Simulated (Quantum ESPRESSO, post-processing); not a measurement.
# Thickness dependence of 2H-WSSe, part 4 of 8

Wanted: polarisability and band edges of 2H-WSSe, layer by layer.

Quantum ESPRESSO 7.5; plane-wave DFT, PBE, GBRV ultrasoft pseudopotentials.

So far. Step 3 (SCF with pw.x, 1 layer: no field): The run needed 12 iterations to bring the estimated error under 1e-09 Ry; the largest force on any atom, held or free, is 0.12 eV/Å. Step 7 (Electrostatic potential, 1 layer): The slope in the vacuum is 0.100 eV/Å for an applied 0.10 V/Å, as it should be.

### 8. Bands along a path, 1 layer: no field

A bands run reads the converged density and follows the path given under K_POINTS.

The input, n1.f0.bands.in:

```
&control
  prefix = 'n1.f0.bands'
  outdir = './out'
  pseudo_dir = './pseudo'
  calculation = 'bands'
  tefield = .true.
  dipfield = .true.
/
&system
  ibrav = 0
  nat = 3
  ntyp = 3
  ecutwfc = 40
  ecutrho = 200
  occupations = 'smearing'
  smearing = 'fd'
  degauss = 0.004
  edir = 3
  emaxpos = 0.97
  eopreg = 0.04
  eamp = 0.0
  nbnd = 17
/
&electrons
  conv_thr = 1e-07
  mixing_beta = 0.4
  electron_maxstep = 120
  mixing_mode = 'local-TF'
/
ATOMIC_SPECIES
  Se  78.9710  se_pbe_v1.uspp.F.UPF
  W   183.8400  w_pbe_v1.2.uspp.F.UPF
  S   32.0600  s_pbe_v1.4.uspp.F.UPF
CELL_PARAMETERS angstrom
  3.22149388500000 0.00000000000000 0.00000000000000
  -1.61074694300000 2.78989554300000 0.00000000000000
  0.00000000000000 0.00000000000000 20.60481280800000
ATOMIC_POSITIONS crystal
  Se  0.333333333300 0.666666666700 0.421149790100
  W   0.000000000000 0.000000000000 0.504593355600
  S   0.333333333300 0.666666666700 0.579513564500
K_POINTS crystal_b
4
  0.0000000000 0.0000000000 0.0000000000 12
  0.5000000000 0.0000000000 0.0000000000 12
  0.3333333333 0.3333333333 0.0000000000 12
  0.0000000000 0.0000000000 0.0000000000 1
```

On the command line:

```
cp -r out/n1.f0.save out/n1.f0.bands.save
cp out/n1.f0.xml out/n1.f0.bands.xml
OMP_NUM_THREADS=1 mpirun -n 4 pw.x -nk 4 -in n1.f0.bands.in > n1.f0.bands.out
```

Log:

```text
[banner, memory and clock lines left out]
Program PWSCF v.7.5 starts

          URL

     Presently no symmetry can be used with electric field

     Atomic positions and unit cell read from directory:
     ./out/n1.f0.bands.save/

     G-vector sticks info

     bravais-lattice index     =            0
     lattice parameter (alat)  =       6.0877  a.u.
     unit-cell volume          =    1249.7137 (a.u.)^3
     number of atoms/cell      =            3
     number of atomic types    =            3
     number of electrons       =        26.00
     number of Kohn-Sham states=           17
     kinetic-energy cutoff     =      40.0000  Ry
     charge density cutoff     =     200.0000  Ry
     Exchange-correlation=  SLA  PW   PBX  PBC
                           (   1   4   3   4   0   0   0)

     celldm(1)=   6.087741  celldm(2)=   0.000000  celldm(3)=   0.000000
     celldm(4)=   0.000000  celldm(5)=   0.000000  celldm(6)=   0.000000

     crystal axes: (cart. coord. in units of alat)
               a(1) = (   1.000000   0.000000   0.000000 )
               a(2) = (  -0.500000   0.866025   0.000000 )
               a(3) = (   0.000000   0.000000   6.396043 )

     reciprocal axes: (cart. coord. in units 2 pi/alat)
               b(1) = (  1.000000  0.577350 -0.000000 )
               b(2) = (  0.000000  1.154701  0.000000 )
               b(3) = (  0.000000 -0.000000  0.156347 )

     PseudoPot. # 1 for Se read from file:
     ./pseudo/se_pbe_v1.uspp.F.UPF
     Pseudo is Ultrasoft + core correction, Zval =  6.0
     Generated by new atomic code, or converted to UPF format
     Using radial grid of  877 points,  6 beta functions with:
                l(1) =   0
                l(2) =   0
                l(3) =   1
                l(4) =   1
                l(5) =   2
                l(6) =   2
     Q(r) pseudized with  8 coefficients,  rinner =    1.300   1.300   1.300
                                                       1.300   1.300

     PseudoPot. # 2 for W  read from file:
     ./pseudo/w_pbe_v1.2.uspp.F.UPF
     Pseudo is Ultrasoft + core correction, Zval = 14.0
     Generated by new atomic code, or converted to UPF format
     Using radial grid of  923 points,  8 beta functions with:
                l(1) =   0
                l(2) =   0
                l(3) =   0
                l(4) =   1
                l(5) =   1
                l(6) =   2
                l(7) =   2
                l(8) =   3
     Q(r) pseudized with  6 coefficients,  rinner =    1.350   1.350   1.350
                                                       1.350   1.350   1.350
                                                       1.350

     PseudoPot. # 3 for S  read from file:
     ./pseudo/s_pbe_v1.4.uspp.F.UPF
     Pseudo is Ultrasoft + core correction, Zval =  6.0
     Generated by new atomic code, or converted to UPF format
     Using radial grid of  907 points,  6 beta functions with:
                l(1) =   0
                l(2) =   0
                l(3) =   1
                l(4) =   1
                l(5) =   2
                l(6) =   2
     Q(r) pseudized with  8 coefficients,  rinner =    1.300   1.300   1.300
                                                       1.300   1.300

     atomic species   valence    mass     pseudopotential
     Se                6.00    78.97100     Se( 1.00)
     W                14.00   183.84000     W ( 1.00)
     S                 6.00    32.06000     S ( 1.00)

     No symmetry found

   Cartesian axes

     site n.     atom                  positions (alat units)
         1        Se     tau(   1) = (  -0.0000000   0.5773503   2.6936921  )
         2        W      tau(   2) = (   0.0000000   0.0000000   3.2274007  )
         3        S      tau(   3) = (  -0.0000000   0.5773503   3.7065936  )

     number of k points=    37  Fermi-Dirac smearing, width (Ry)=  0.0040
                       cart. coord. in units 2pi/alat
        k(    1) = (   0.0000000   0.0000000   0.0000000), wk =   0.0540541
        k(    2) = (   0.0416667   0.0240563   0.0000000), wk =   0.0540541
        k(    3) = (   0.0833333   0.0481125   0.0000000), wk =   0.0540541
        k(    4) = (   0.1250000   0.0721688   0.0000000), wk =   0.0540541
        k(    5) = (   0.1666667   0.0962250   0.0000000), wk =   0.0540541
        k(    6) = (   0.2083333   0.1202813   0.0000000), wk =   0.0540541
        k(    7) = (   0.2500000   0.1443376   0.0000000), wk =   0.0540541
        k(    8) = (   0.2916667   0.1683938   0.0000000), wk =   0.0540541
        k(    9) = (   0.3333333   0.1924501   0.0000000), wk =   0.0540541
        k(   10) = (   0.3750000   0.2165064   0.0000000), wk =   0.0540541
        k(   11) = (   0.4166667   0.2405626   0.0000000), wk =   0.0540541
        k(   12) = (   0.4583333   0.2646189   0.0000000), wk =   0.0540541
        k(   13) = (   0.5000000   0.2886751   0.0000000), wk =   0.0540541
        k(   14) = (   0.4861111   0.3127314   0.0000000), wk =   0.0540541
        k(   15) = (   0.4722222   0.3367877   0.0000000), wk =   0.0540541
        k(   16) = (   0.4583333   0.3608439   0.0000000), wk =   0.0540541
        k(   17) = (   0.4444444   0.3849002   0.0000000), wk =   0.0540541
        k(   18) = (   0.4305556   0.4089564   0.0000000), wk =   0.0540541
        k(   19) = (   0.4166667   0.4330127   0.0000000), wk =   0.0540541
        k(   20) = (   0.4027778   0.4570690   0.0000000), wk =   0.0540541
        k(   21) = (   0.3888889   0.4811252   0.0000000), wk =   0.0540541
        k(   22) = (   0.3750000   0.5051815   0.0000000), wk =   0.0540541
        k(   23) = (   0.3611111   0.5292377   0.0000000), wk =   0.0540541
        k(   24) = (   0.3472222   0.5532940   0.0000000), wk =   0.0540541
        k(   25) = (   0.3333333   0.5773503   0.0000000), wk =   0.0540541
        k(   26) = (   0.3055556   0.5292377   0.0000000), wk =   0.0540541
        k(   27) = (   0.2777778   0.4811252   0.0000000), wk =   0.0540541
        k(   28) = (   0.2500000   0.4330127   0.0000000), wk =   0.0540541
        k(   29) = (   0.2222222   0.3849002   0.0000000), wk =   0.0540541
        k(   30) = (   0.1944444   0.3367877   0.0000000), wk =   0.0540541
        k(   31) = (   0.1666667   0.2886751   0.0000000), wk =   0.0540541
        k(   32) = (   0.1388889   0.2405626   0.0000000), wk =   0.0540541
        k(   33) = (   0.1111111   0.1924501   0.0000000), wk =   0.0540541
        k(   34) = (   0.0833333   0.1443376   0.0000000), wk =   0.0540541
        k(   35) = (   0.0555556   0.0962250   0.0000000), wk =   0.0540541
        k(   36) = (   0.0277778   0.0481125   0.0000000), wk =   0.0540541
[...]
-2.9877  -2.6981  -1.6136  -1.5807  -0.5248   2.5660   2.6446   2.7239
     2.8391

          k = 0.0833 0.0481 0.0000 (  5327 PWs)   bands (ev):

   -74.3722 -38.6188 -38.4823 -38.4669 -15.0966 -13.6569  -6.5202  -3.3570
    -2.9270  -2.8085  -1.7260  -1.6112  -0.5528   2.4048   2.4952   2.6551
     2.8809

          k = 0.1250 0.0722 0.0000 (  5311 PWs)   bands (ev):

   -74.3711 -38.6143 -38.5056 -38.4723 -14.9614 -13.5953  -6.3564  -3.6850
    -3.0233  -2.8443  -1.8723  -1.6787  -0.6258   2.0847   2.4253   2.5489
     3.0635

          k = 0.1667 0.0962 0.0000 (  5311 PWs)   bands (ev):

   -74.3697 -38.6087 -38.5359 -38.4796 -14.7788 -13.5125  -6.1443  -4.0565
    -3.3193  -2.7815  -1.9921  -1.7960  -0.7661   1.8251   2.4103   2.4457
     3.2931

          k = 0.2083 0.1203 0.0000 (  5315 PWs)   bands (ev):

   -74.3680 -38.6022 -38.5712 -38.4879 -14.5555 -13.4124  -5.9102  -4.4368
    -3.6701  -2.8052  -2.0075  -1.9519  -0.9726   1.6857   2.2795   2.5615
     3.5250

          k = 0.2500 0.1443 0.0000 (  5309 PWs)   bands (ev):

   -74.3662 -38.6088 -38.5949 -38.4968 -14.3010 -13.2999  -5.7186  -4.7667
    -4.0507  -2.9254  -2.1181  -1.9074  -1.2081   1.6741   2.1815   2.7496
     3.7345

          k = 0.2917 0.1684 0.0000 (  5329 PWs)   bands (ev):

   -74.3644 -38.6464 -38.5880 -38.5057 -14.0276 -13.1815  -5.7261  -4.9120
    -4.4289  -3.0840  -2.2676  -1.7555  -1.4126   1.7652   2.1332   2.9721
     3.9083

          k = 0.3333 0.1925 0.0000 (  5344 PWs)   bands (ev):

   -74.3627 -38.6810 -38.5815 -38.5141 -13.7514 -13.0649  -5.9750  -4.9156
    -4.7122  -3.2391  -2.3851  -1.6029  -1.5295   1.9271   2.1413   3.1901
     4.0417

          k = 0.3750 0.2165 0.0000 (  5352 PWs)   bands (ev):

   -74.3613 -38.7107 -38.5759 -38.5210 -13.4934 -12.9591  -6.2859  -5.1448
    -4.6926  -3.3709  -2.4671  -1.5325  -1.4763   2.1323   2.1984   3.3683
     4.1368

          k = 0.4167 0.2406 0.0000 (  5350 PWs)   bands (ev):

   -74.3602 -38.7333 -38.5714 -38.5265 -13.2790 -12.8737  -6.5594  -5.3692
    -4.6497  -3.4698  -2.5189  -1.4462  -1.3864   2.2800   2.3577   3.4802
     4.1983

          k = 0.4583 0.2646 0.0000 (  5352 PWs)   bands (ev):

   -74.3595 -38.7475 -38.5686 -38.5300 -13.1354 -12.8177  -6.7452  -5.5121
    -4.6370  -3.5309  -2.5473  -1.3417  -1.3343   2.3510   2.5663   3.5149
     4.2321

          k = 0.5000 0.2887 0.0000 (  5364 PWs)   bands (ev):

   -74.3593 -38.7523 -38.5677 -38.5313 -13.0848 -12.7980  -6.8110  -5.5609
    -4.6359  -3.5515  -2.5564  -1.3174  -1.2959   2.3791   2.6645   3.5076
     4.2427

          k = 0.4861 0.3127 0.0000 (  5348 PWs)   bands (ev):

   -74.3592 -38.7516 -38.5675 -38.5325 -13.0803 -12.7954  -6.7994  -5.5640
    -4.6323  -3.5623  -2.5533  -1.5191  -1.1387   2.3703   2.6789   3.5263
     4.1852

          k = 0.4722 0.3368 0.0000 (  5334 PWs)   bands (ev):

   -74.3592 -38.7495 -38.5673 -38.5363 -13.0672 -12.7876  -6.7648  -5.5738
    -4.6217  -3.5918  -2.5457  -1.7747  -1.0116   2.3453   2.7174   3.5827
     4.0411

          k = 0.4583 0.3608 0.0000 (  5340 PWs)   bands (ev):

   -74.3590 -38.7461 -38.5669 -38.5431 -13.0458 -12.7750  -6.7076  -5.5912
    -4.6049  -3.6328  -2.5381  -2.0677  -0.9164   2.3039   2.7711   3.6765
     3.8520

          k = 0.4444 0.3849 0.0000 (  5334 PWs)   bands (ev):

   -74.3589 -38.7415 -38.5662 -38.5521 -13.0173 -12.7583  -6.6290  -5.6175
    -4.5831  -3.6764  -2.5381  -2.3855  -0.8428   2.2442   2.8330   3.6442
     3.8111

          k = 0.4306 0.4090 0.0000 (  5348 PWs)   bands (ev):

   -74.3587 -38.7357 -38.5655 -38.5634 -12.9830 -12.7383  -6.5304  -5.6531
    -4.5585  -3.7145  -2.7336  -2.5320  -0.7810   2.1633   2.8981   3.4495
     3.9726

          k = 0.4167 0.4330 0.0000 (  5362 PWs)   bands (ev):

   -74.3585 -38.7288 -38.5765 -38.5646 -12.9445 -12.7161  -6.4139  -5.6974
    -4.5342  -3.7415  -3.0716  -2.5493  -0.7218   2.0612   2.9557   3.2856
     4.1576

          k = 0.4028 0.4571 0.0000 (  5364 PWs)   bands (ev):

   -74.3582 -38.7208 -38.5906 -38.5637 -12.9041 -12.6930  -6.2823  -5.7479
    -4.5154  -3.7572  -3.3974  -2.5758  -0.6586   1.9416   2.9631   3.2025
     4.3535

          k = 0.3889 0.4811 0.0000 (  5364 PWs)   bands (ev):

   -74.3580 -38.7119 -38.6053 -38.5628 -12.8642 -12.6704  -6.1403  -5.8000
    -4.5125  -3.7914  -3.6600  -2.6119  -0.5885   1.8116   2.8900   3.2323
     4.5462

          k = 0.3750 0.5052 0.0000 (  5362 PWs)   bands (ev):

   -74.3578 -38.7023 -38.6200 -38.5620 -12.8277 -12.6500  -5.9982  -5.8449
    -4.5467  -3.9666  -3.7083  -2.6541  -0.5129   1.6816   2.8062   3.3026
     4.7194

          k = 0.3611 0.5292 0.0000 (  5372 PWs)   bands (ev):

   -74.3577 -38.6925 -38.6340 -38.5615 -12.7976 -12.6333  -5.9201  -5.8249
    -4.6388  -4.1012  -3.6936  -2.6961  -0.4397   1.5660   2.7435   3.3736
     4.8552

          k = 0.3472 0.5533 0.0000 (  5386 PWs)   bands (ev):

   -74.3576 -38.6837 -38.6457 -38.5613 -12.7772 -12.6222  -5.9363  -5.7278
    -4.7518  -4.1536  -3.6760  -2.7288  -0.3830   1.4833   2.7074   3.4274
     4.9393

          k = 0.3333 0.5774 0.0000 (  5388 PWs)   bands (ev):

   -74.3575 -38.6794 -38.6510 -38.5612 -12.7698 -12.6181  -5.9455  -5.6862
    -4.8031  -4.1644  -3.6682  -2.7418  -0.3606   1.4525   2.6962   3.4487
     4.9667

          k = 0.3056 0.5292 0.0000 (  5394 PWs)   bands (ev):

   -74.3577 -38.6901 -38.6359 -38.5618 -12.8052 -12.6363  -5.9037  -5.7979
    -4.6342  -4.1369  -3.7048  -2.6815  -0.4545   1.5702   2.7282   3.3488
     4.8780

          k = 0.2778 0.4811 0.0000 (  5372 PWs)   bands (ev):

   -74.3583 -38.6996 -38.6115 -38.5639 -12.9223 -12.6925  -5.9518  -5.7317
    -4.4288  -3.9800  -3.7886  -2.5189  -0.6678   1.7945   2.7768   3.1042
     4.6844

          k = 0.2500 0.4330 0.0000 (  5372 PWs)   bands (ev):

   -74.3593 -38.6989 -38.5864 -38.5680 -13.1245 -12.7837  -5.9649  -5.4639
    -4.4545  -3.8650  -3.6008  -2.3090  -0.8753   1.8552   2.7457   2.9272
     4.4918

          k = 0.2222 0.3849 0.0000 (  5338 PWs)   bands (ev):

   -74.3607 -38.6864 -38.5733 -38.5620 -13.3966 -12.9027  -5.8444  -5.0893
    -4.6152  -3.8895  -3.1619  -2.1010  -1.0092   1.6777   2.6259   2.8444
     4.3552

          k = 0.1944 0.3368 0.0000 (  5336 PWs)   bands (ev):

   -74.3625 -38.6633 -38.5804 -38.5395 -13.7118 -13.0395  -5.6281  -4.8435
    -4.6302  -3.8411  -2.7414  -1.9303  -1.0691   1.4853   2.4426   2.7311
     4.2362

          k = 0.1667 0.2887 0.0000 (  5318 PWs)   bands (ev):

   -74.3645 -38.6312 -38.5883 -38.5192 -14.0410 -13.1834  -5.4861  -4.9580
    -4.1457  -3.6848  -2.4128  -1.8048  -1.0726   1.4288   2.2694   2.5830
     4.0674

          k = 0.1389 0.2406 0.0000 (  5318 PWs)   bands (ev):

   -74.3666 -38.5969 -38.5934 -38.5021 -14.3587 -13.3239  -5.6868  -4.6883
    -3.7436  -3.3545  -2.2804  -1.6874  -0.9960   1.5151   2.2005   2.4439
     3.8221

          k = 0.1111 0.1925 0.0000 (  5328 PWs)   bands (ev):

   -74.3687 -38.6048 -38.5546 -38.4878 -14.6443 -13.4518  -5.9858  -4.2744
    -3.4326  -2.9582  -2.2731  -1.6023  -0.8337   1.6929   2.2822   2.3586
     3.5192

          k = 0.0833 0.1443 0.0000 (  5314 PWs)   bands (ev):

   -74.3705 -38.6118 -38.5180 -38.4767 -14.8821 -13.5592  -6.2607  -3.8440
    -3.1358  -2.8197  -2.0989  -1.5790  -0.6690   1.9611   2.3566   2.4604
     3.2028

          k = 0.0556 0.0962 0.0000 (  5305 PWs)   bands (ev):

   -74.3719 -38.6174 -38.4883 -38.4685 -15.0602 -13.6402  -6.4754  -3.4488
    -2.9251  -2.8406  -1.8175  -1.5831  -0.5678   2.3190   2.4385   2.6300
     2.9340

          k = 0.0278 0.0481 0.0000 (  5313 PWs)   bands (ev):

   -74.3729 -38.6211 -38.4691 -38.4638 -15.1703 -13.6906  -6.6110  -3.1408
    -2.9810  -2.7079  -1.6310  -1.5800  -0.5272   2.5534   2.6464   2.6921
     2.8356

          k = 0.0000 0.0000 0.0000 (  5287 PWs)   bands (ev):

   -74.3732 -38.6221 -38.4621 -38.4621 -15.2076 -13.7076  -6.6573  -3.0094
    -3.0094  -2.6746  -1.5718  -1.5718  -0.5185   2.6093   2.6093   2.8555
     2.8555

     XML data file, pseudopotentials, collected wavefunctions

                                        0.00s GPU  (     390 calls)
[key lines of the parts left out:]
Dipole field         -0.0007 Ry au,
```

Run time: 14 s. Hardware: 4 MPI ranks of Arm Neoverse V2, shared host; peak memory 0.32 GiB; 56 s of CPU time.

This step gave:

- dipole along the normal: -0.03668 e·Å
- valence top, on the run's zero: -0.3606 eV
- conduction bottom, on the run's zero: 1.429 eV
- gap by band count: 1.789 eV

Band numbers count within the set of bands kept for display. Electronic bands along the path, in eV, zero at the highest filled level of the SCF mesh; v1 is the highest filled band, c1 the lowest empty one:

```tsv
point	v4	v3	v2	v1	c1	c2	c3	c4
Γ	-2.31	-1.21	-1.21	-0.16	2.97	2.97	3.22	3.22
halfway	-2.56	-1.76	-1.55	-0.85	2.03	2.54	3.11	4.10
M	-3.19	-2.20	-0.96	-0.94	2.74	3.03	3.87	4.60
halfway	-3.38	-2.71	-2.19	-0.36	2.42	3.32	3.65	4.52
K	-3.80	-3.31	-2.38	0.00	1.81	3.06	3.81	5.33
halfway	-3.32	-2.05	-1.44	-0.71	1.79	2.63	2.94	4.43
Γ	-2.31	-1.21	-1.21	-0.16	2.97	2.97	3.22	3.22
```

Along this path the valence top lies at K and the conduction bottom between K and Γ.

### 9. Polarisability from the dipole between 0 and 0.1 V/A, 1 layer

Numbers from this step:

```
change of slope in the vacuum : 0.10000 eV/Å
polarisability a cell         : 3.841 Å³
sheet polarisability 4πα/A    : 5.370 Å
```

Change of the potential energy, second field less first against z:

```tsv
z (Å)	change of the potential energy, second field less first (eV)
0.0	-0.373
0.5	-0.704
1.0	-0.654
1.5	-0.604
2.0	-0.554
2.5	-0.504
3.0	-0.454
3.5	-0.404
4.0	-0.354
4.5	-0.304
5.0	-0.254
5.5	-0.204
6.0	-0.155
6.5	-0.108
7.0	-0.0655
7.5	-0.0326
8.0	-0.0145
8.5	-0.00696
9.0	-0.00391
9.5	-0.00388
10.0	-0.00215
10.5	0.00139
11.0	0.00392
11.5	0.00515
12.0	0.00844
12.5	0.0166
13.0	0.0356
13.5	0.0694
14.0	0.113
14.5	0.160
15.0	0.210
15.5	0.259
16.0	0.309
16.5	0.359
17.0	0.409
17.5	0.459
18.0	0.509
18.5	0.559
19.0	0.609
19.5	0.659
20.0	0.649
```

[end of part 4 of 8]

[Logs are printed without paths, hosts, clocks, repeated set-up lines and the standing remarks that a program may print on its own settings, such as how far it seeks lower states.]

[Hosts, paths, dates, database ids (printed as entryN), source tags and the programs' standing remarks are cut or masked in the printed files.]

[Maps of the electrostatic potential energy from the unnamed code leave out the sawtooth potential of an applied field or a dipole correction, so their vacuum need not be flat; planar profiles and work functions include it.]
